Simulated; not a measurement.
Records of electronic-structure calculations.

```cif
data_mo
_symmetry_space_group_name_H-M 'P 1'
_symmetry_Int_Tables_number 1
_cell_length_a 2.7280
_cell_length_b 2.7280
_cell_length_c 26.9095
_cell_angle_alpha 90.000
_cell_angle_beta 90.000
_cell_angle_gamma 70.529
_cell_volume 188.80
loop_
_atom_site_label
_atom_site_type_symbol
_atom_site_fract_x
_atom_site_fract_y
_atom_site_fract_z
_atom_site_occupancy
Mo1 Mo 0.00000 0.00000 0.33445 1
Mo2 Mo 0.50000 0.50000 0.41723 1
Mo3 Mo 0.00000 0.00000 0.50000 1
Mo4 Mo 0.50000 0.50000 0.58277 1
Mo5 Mo 0.00000 0.00000 0.66555 1
_calc_subject 'How Mo(110) screens a field'
_calc_method 'plane-wave DFT, LDA, built-in PAW (and 1 further level or step)'
_calc_program 'unnamed code'
_calc_settings_of_one_run 'cutoff 420 eV, 20×20×1 k-mesh, Fermi-Dirac occupations, smearing width 0.1 eV, metal Mo, face 110, 5 layers'
_calc_cost '10 runs, 27 min in all on 2 threads of Arm Neoverse N1, shared host (the runs of this entry)'
_calc_notes 'The program’s warnings: xc potential rough in thin density. The atoms are held at bulk positions with the tabulated experimental lattice constant.'
_calc_work_function '4.95 eV'
_calc_image_plane_upper_face '1.97 Å'
_calc_induced_electrons_on_the_upper_face_over_eps_0e '-1.00'
_calc_equivalent_conductor_thickness_p_eps_0ae '12.9 Å'
_calc_inner_field_over_outer_field '-0.00339'
```

[Logs are printed without paths, hosts, clocks, repeated set-up lines and the standing remarks that a program may print on its own settings, such as how far it seeks lower states.]

[Hosts, paths, dates, database ids (printed as entryN), source tags and the programs' standing remarks are cut or masked in the printed files.]

[Maps of the electrostatic potential energy from the program leave out the sawtooth potential of an applied field or a dipole correction, so their vacuum need not be flat; planar profiles and work functions include it.]
